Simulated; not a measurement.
# Calculated records

```xyz
3
Lattice="2.697 0.000 0.000 0.000 2.697 0.000 0.000 0.000 31.640" Properties=species:S:1:pos:R:3 subject="Ag-Pt-Ag stack of (100) layers: electron–phonon coupling and resistivity" method="DFT LDA, scalar-relativistic, plane waves, PAW" program="unnamed code" settings_of_one_run="cutoff 420 eV, 12×12×1 k-mesh, Methfessel-Paxton occupations, smearing width 0.2 eV, 20×20×1 scattering mesh, 4×4×1 q-mesh" cost="7 runs, 13 min in all on 8 threads of Arm Neoverse V2, shared host (the runs of this entry)" notes="Values taken over the cell’s volume include its vacuum. The program’s warnings: symmetry narrowed by fft grid. No spin–orbit coupling, which matters for Pt. The structure is a hand-built model. In the run quoted no mode is imaginary at the wavevectors of the 4×4×1 mesh; wavevectors off that mesh are interpolated. Only scattering by harmonic phonons counts; impurities, grain boundaries and thermal expansion are left out. The structure was built by hand as an ordered model, and its stability against other phases was not tested." run="LDA, q 4×4×1, k 12×12×1, scattering 20×20×1" coupling_constant_lambda="0.232" log_mean_phonon_energy_omega_log="11.1 meV" states_at_the_fermi_level="0.768 states/eV/spin/cell" sheet_resistance_at_300_k="53.9 Ω per square" change_between_its_two_finest_scattering_meshes="λ 6 %" time_of_that_run="6.1 min"
Ag    0.000    0.000    5.409
Pt    1.349    1.349    7.460
Ag    0.000    0.000    9.511
```

[Logs are printed without paths, hosts, clocks, repeated set-up lines and the standing remarks that a program may print on its own settings, such as how far it seeks lower states.]

[Hosts, paths, dates, database ids (printed as entryN), source tags and the programs' standing remarks are cut or masked in the printed files.]
